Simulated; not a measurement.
# Calculated records

### 1T-ZrSSe bilayer (AA) in a perpendicular field

The cell holds 6 atoms: 2 Se, 2 Zr and 2 S. Cell: a = 3.694 Å, b = 3.694 Å, c = 26.960 Å, α = 90.0°, β = 90.0°, γ = 120.0°. Regions: layer 1: 1T-ZrSSe, 3 atoms (1 Se, 1 Zr and 1 S); layer 2: 1T-ZrSSe, 3 atoms (1 Se, 1 Zr and 1 S). Vacuum lies along c.

* method: plane-wave DFT, PBE-D3(BJ), built-in PAW (and 1 further level or step)
* program: unnamed code
* settings of one run: cutoff 420 eV, 12×12×1 k-mesh, smearing width 0.02585 eV, 2 layers, stack 1T-ZrSSe bilayer (AA), PAW set soft 2
* cost: 6 runs, 13 min in all on 2 threads of Intel Xeon at 2.50GHz (Skylake/Cascade Lake), shared host (the runs of this entry)
* notes: The program’s warnings: xc potential rough in thin density. Semilocal functionals give gaps that are too small, and excitons are not included. Spin-orbit coupling is left out.
* gap without field: 0.528 eV
* ionisation energy, upper face: 5.74 eV
* electron affinity, upper face: 5.22 eV
* step between the vacuum levels: -0.0275 eV
* equivalent conductor thickness, atoms held: 10.1 Å

The induced dipole equals that of a perfect conductor 10.09 Å thick, while the outer atoms lie 8.96 Å apart; an out-of-plane ε follows only once a thickness t is chosen, by 1 − 1/ε = 10.09 Å / t. The two faces differ: the vacuum level above lies 0.03 eV lower than the one below.

## 3-layer 1T-ZrSSe (AA) in a perpendicular field

The cell holds 9 atoms: 3 Se, 3 Zr and 3 S. Its edges and angles: a = 3.691 Å, b = 3.691 Å, c = 32.858 Å, α = 90.0°, β = 90.0°, γ = 120.0°. Regions: layer 1: 1T-ZrSSe, 3 atoms (1 Se, 1 Zr and 1 S); layer 2: 1T-ZrSSe, 3 atoms (1 Se, 1 Zr and 1 S); layer 3: 1T-ZrSSe, 3 atoms (1 Se, 1 Zr and 1 S). Vacuum lies along c.

```xyz
9
Lattice="3.6906 0.0000 0.0000 -1.8453 3.1962 0.0000 0.0000 0.0000 32.8584" Properties=species:S:1:pos:R:3
Se    1.8453    1.0654    9.0000
Zr    0.0000    0.0000   10.6512
S     0.0000    2.1308   12.0556
Se    1.8453    1.0654   14.9046
Zr    0.0000    0.0000   16.5502
S     0.0000    2.1308   17.9555
Se    1.8453    1.0654   20.8042
Zr    0.0000    0.0000   22.4512
S     0.0000    2.1308   23.8584
```

| Property | Result |
| --- | --- |
| method | plane-wave DFT, PBE-D3(BJ), built-in PAW (and 1 further level or step) |
| program | unnamed code |
| settings of one run | cutoff 420 eV, 12×12×1 k-mesh, smearing width 0.02585 eV, 3 layers, stack 3-layer 1T-ZrSSe (AA), PAW set soft 2 |
| cost | 6 runs, 13 min in all on 4 threads of Intel Xeon at 2.50GHz (Skylake/Cascade Lake), shared host (the runs of this entry) |
| notes | The program’s warnings: xc potential rough in thin density. Semilocal functionals give gaps that are too small, and excitons are not included. Spin-orbit coupling is left out. |
| gap without field | 0.483 eV |
| ionisation energy, upper face | 5.73 eV |
| electron affinity, upper face | 5.25 eV |
| step between the vacuum levels | -0.0294 eV |
| equivalent conductor thickness, atoms held | 15.2 Å |

The induced dipole equals that of a perfect conductor 15.21 Å thick, while the outer atoms lie 14.86 Å apart; an out-of-plane ε follows only once a thickness t is chosen, by 1 − 1/ε = 15.21 Å / t. The two faces differ: the vacuum level above lies 0.03 eV lower than the one below.

[Logs are printed without paths, hosts, clocks, repeated set-up lines and the standing remarks that a program may print on its own settings, such as how far it seeks lower states.]

[Hosts, paths, dates, database ids (printed as entryN), source tags and the programs' standing remarks are cut or masked in the printed files.]

[Maps of the electrostatic potential energy from the program leave out the sawtooth potential of an applied field or a dipole correction, so their vacuum need not be flat; planar profiles and work functions include it.]
